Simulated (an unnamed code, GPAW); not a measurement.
# Cutoff, mesh and smearing for 1T-FeClI monolayer, part 2 of 2

Aim: the settings at which the work function of 1T-FeClI monolayer stops moving.

GPAW 26.7.0 and the unnamed code; unnamed-code plane waves; layer without images along its normal, relaxation of atoms and in-plane cell (the session's first sound run).

So far, upper work function (eV): step 3 (plane waves, PBE) 5.38; step 6 (cutoff 700 eV) 5.39.

**9. K mesh 14×14: kpts = [14, 14]**

Contents of run.py:

```python
import json
import numpy as np
from ase import Atoms
from gpaw import GPAW, PW

slab = Atoms(
    ['I', 'Fe', 'Cl'],
    positions=[
        [1.90669, 1.10083, 9.00000],
        [-0.00000, -0.00000, 10.71823],
        [0.00000, 2.20165, 11.96561]],
    cell=[[3.81338, -0.0, 0.0], [-1.90669, 3.30248, 0.0], [0.0, 0.0, 20.9656]],
    pbc=[True, True, False],
    magmoms=[0.0, 4.0, 0.0])

slab.calc = GPAW(mode=PW(400), xc='PBE', kpts={'size': (14, 14, 1), 'gamma': True},
                 occupations={'name': 'fermi-dirac', 'width': 0.05}, nbands='160%',
                 convergence={'density': 1e-05}, maxiter=200,
                 poissonsolver={'dipolelayer': 'xy'},
                 symmetry={'tolerance': 1e-3}, txt='slab.txt')
result = {}
energy = slab.get_potential_energy()
fermi = slab.calc.get_fermi_level()
v = slab.calc.get_electrostatic_potential().mean((0, 1)) - fermi
n = slab.calc.get_pseudo_density().mean((0, 1))
L = slab.cell[2, 2]
z = np.arange(len(v)) * L / len(v)
low, high = slab.positions[:, 2].min(), slab.positions[:, 2].max()
below, above = np.interp([low - 6.8, high + 6.8], z, v)
slopes = [np.interp(x, z, np.gradient(v, z)) for x in (low - 6.8, high + 6.8)]
eps = np.array([[slab.calc.get_eigenvalues(k, s) for k in range(len(slab.calc.get_ibz_k_points()))]
                for s in range(slab.calc.get_number_of_spins())]) - fermi
top, bottom = eps[eps < 0].max(), eps[eps > 0].min()
dipole = slab.get_dipole_moment()[2]
print(f'energy {energy:.4f} eV, Fermi level {fermi:.4f} eV, dipole {dipole:.5f} e A')
print(f'potential 6.8 A off the faces, from the Fermi level: lower {below:.4f} eV, upper {above:.4f} eV')
print(f'slope of the potential there: lower {slopes[0]:.5f}, upper {slopes[1]:.5f} eV/A')
print(f'nearest levels on the mesh: {top:.4f} and {bottom:.4f} eV')
print('magnetic moment', round(slab.get_magnetic_moment(), 3))
result.update(energy=energy, fermi=fermi, dipole=dipole, below=below, above=above, slopes=slopes, edges=[top, bottom],
              z=z.tolist(), v=v.tolist(), n=n.tolist(), positions=slab.positions.tolist(),
              forces=slab.get_forces(apply_constraint=False).tolist(), moments=slab.get_magnetic_moments().tolist())
json.dump(result, open('result.json', 'w'))
```

Started as:

```sh
$ OMP_NUM_THREADS=1 OPENBLAS_NUM_THREADS=1 python run.py
```

Numbers from this step:

```
dipole along the normal                    : -0.03980 e·Å
levels nearest the Fermi level on the mesh : -0.004865, 0.008891 eV from the Fermi level
upper work function                        : 5.382 eV
lower work function                        : 4.810 eV
site moments                               : 0.1598, 3.356, 0.07891 μB
sum of the site moments                    : 3.594 μB
```

Electrostatic potential energy of an electron (without an applied field's), less the Fermi level, planar mean against z:

```
z (Å)  electrostatic potential energy of an electron (without an applied field's), less the Fermi level, planar mean (eV)
    0                                                                                                                5.10
    1                                                                                                                4.81
    2                                                                                                                4.81
    3                                                                                                                4.81
    4                                                                                                                4.81
    5                                                                                                                4.81
    6                                                                                                                4.80
    7                                                                                                                4.64
    8                                                                                                                1.60
    9                                                                                                               -18.0
   10                                                                                                               -2.52
   11                                                                                                               -7.06
   12                                                                                                               -12.2
   13                                                                                                                4.21
   14                                                                                                                5.34
   15                                                                                                                5.38
   16                                                                                                                5.38
   17                                                                                                                5.38
   18                                                                                                                5.38
   19                                                                                                                5.38
   20                                                                                                                5.38
```

The upper face's work function is 5.382 eV, against 5.383 eV in the first plane-wave PBE run at this geometry.

**10. Scheme Marzari-Vanderbilt, smearing 0.2**

Smearing changes the occupations near the Fermi level, and with them the level itself. Smearing helps the SCF of a metal converge, but it blurs occupations at band edges near the Fermi level.

run.py: that of step 9 with these lines changed.

```diff
@@ -15,4 +15,4 @@
 
-slab.calc = GPAW(mode=PW(400), xc='PBE', kpts={'size': (14, 14, 1), 'gamma': True},
-                 occupations={'name': 'fermi-dirac', 'width': 0.05}, nbands='160%',
+slab.calc = GPAW(mode=PW(400), xc='PBE', kpts={'size': (9, 9, 1), 'gamma': True},
+                 occupations={'name': 'marzari-vanderbilt', 'width': 0.2}, nbands='160%',
                  convergence={'density': 1e-05}, maxiter=200,
```

Numbers from this step:

```yaml
dipole_along_the_normal: -0.03948 e·Å
levels_nearest_the_fermi_level_on_the_mesh: -0.02808, 0.01256 eV from the Fermi level
upper_work_function: 5.380 eV
lower_work_function: 4.813 eV
site_moments: 0.1630, 3.359, 0.07930 μB
sum_of_the_site_moments: 3.602 μB
```

The upper face's work function is 5.380 eV, against 5.383 eV in the first plane-wave PBE run at this geometry.

**11. Result by level**

Results by setting:

| no. | run | upper work function (eV) | lower work function (eV) |
| --- | --- | --- | --- |
| 1 | pw | 5.383 | 4.810 |
| 2 | cutoff 700 | 5.385 | 4.813 |
| 3 | k mesh 14×14 | 5.382 | 4.810 |
| 4 | scheme Marzari-Vanderbilt, smearing 0.2 | 5.380 | 4.813 |

**12. Without the dipole layer**

The dipole layer is taken out and the cell repeats along the normal.

run.py: that of step 10 with these lines changed.

```diff
@@ -12,3 +12,3 @@
     cell=[[3.81338, -0.0, 0.0], [-1.90669, 3.30248, 0.0], [0.0, 0.0, 20.9656]],
-    pbc=[True, True, False],
+    pbc=[True, True, True],
     magmoms=[0.0, 4.0, 0.0])
@@ -16,5 +16,4 @@
 slab.calc = GPAW(mode=PW(400), xc='PBE', kpts={'size': (9, 9, 1), 'gamma': True},
-                 occupations={'name': 'marzari-vanderbilt', 'width': 0.2}, nbands='160%',
+                 occupations={'name': 'fermi-dirac', 'width': 0.05}, nbands='160%',
                  convergence={'density': 1e-05}, maxiter=200,
-                 poissonsolver={'dipolelayer': 'xy'},
                  symmetry={'tolerance': 1e-3}, txt='slab.txt')
```

The run finished. A setting was moved off its sound value on purpose, so it serves as a test and not as the result.

The fault put into the input: no dipole layer on a slab with a dipole, so the vacuum potential tilts and no work function is defined (dipole = false and pbc_z = true).

Side by side:

```
                     quantity   this run  sound run  difference
dipole along the normal (e·Å)  -0.051320  -0.039803     -0.0115
 sum of the site moments (μB)     3.5943     3.5943     -5.0e-5
```

One result that differs is the dipole along the normal, -0.0513 e·Å against -0.0398 e·Å.

**13. Side by side**

Results are gathered.

This step: comparison of work functions, dipole (GPAW 26.7.0).

Ladder, by row:

```
   step  code  work function, upper (eV)  work function, lower (eV)  dipole (e Å)
     pw  GPAW                      5.383                       4.81       -0.0398
ecut200  GPAW                      5.479                      4.885      -0.04127
ecut300  GPAW                      5.365                      4.795      -0.03956
ecut700  GPAW                      5.385                      4.813      -0.03978
     k3  GPAW                      5.349                      4.716      -0.04403
     k5  GPAW                      5.357                      4.786      -0.03966
    k14  GPAW                      5.382                       4.81       -0.0398
  smear  GPAW                       5.38                      4.813      -0.03948
  nodip  GPAW                          -                          -      -0.05132
```

**14. A changed run**

One more run, with changed settings.

This step: GPAW, PAW setups; slab in vacuum (GPAW 26.7.0).

run.py: that of step 12 with these lines changed.

```diff
@@ -4,2 +4,3 @@
 from gpaw import GPAW, PW
+from gpaw.external import ConstantElectricField
 
@@ -17,3 +18,4 @@
                  occupations={'name': 'fermi-dirac', 'width': 0.05}, nbands='160%',
-                 convergence={'density': 1e-05}, maxiter=200,
+                 convergence={'density': 1e-05}, maxiter=50,
+                 external=ConstantElectricField(0.1, [0, 0, 1]),
                  symmetry={'tolerance': 1e-3}, txt='slab.txt')
```

The run finished. A setting was moved off its sound value on purpose, so it serves as a test and not as the result.

The fault put into the input: a field without a dipole layer in a repeating cell (field = 0.1, dipole = false and pbc_z = true).

The two runs compared:

```csv
quantity,this run,sound run,difference
dipole along the normal (e·Å),-0.0090881,-0.039803,0.0307
sum of the site moments (μB),3.5944,3.5943,3.5e-5
```

The two runs differ clearly in the dipole along the normal: -0.00909 e·Å against -0.0398 e·Å.

**15. Outcome**

```
work function, upper and lower face : 5.383 and 4.810 eV
dipole along the normal             : -0.0398 e Å
```

In words: With plane waves and PBE the work function is 5.38 eV on the upper face and 4.81 eV on the lower. The two faces differ by 0.57 eV, the step that the slab's dipole makes (e p/(ε0 A) gives 0.57 eV), so the dipole layer is needed. The other smearing (Marzari-Vanderbilt of 0.2 eV in place of Fermi-Dirac of 0.05) moves the two faces by -0.0022 and 0.0025 eV on the same mesh; a mesh is converged only for its smearing. Over the sound runs of the table the upper face's work function spans 5.380 (smear) to 5.385 eV (ecut700). The starting lattice was a guess from atomic radii; the relaxation moved it by 6 %. One magnetic start was tried; another order may lie lower. The layer's cell and atoms come from the relaxation; spin-orbit coupling and temperature are left out.

[Logs are printed without paths, hosts, clocks, repeated set-up lines and the standing remarks that a program may print on its own settings, such as how far it seeks lower states.]

[Hosts, paths, dates, database ids (printed as entryN), source tags and the programs' standing remarks are cut or masked in the printed files.]
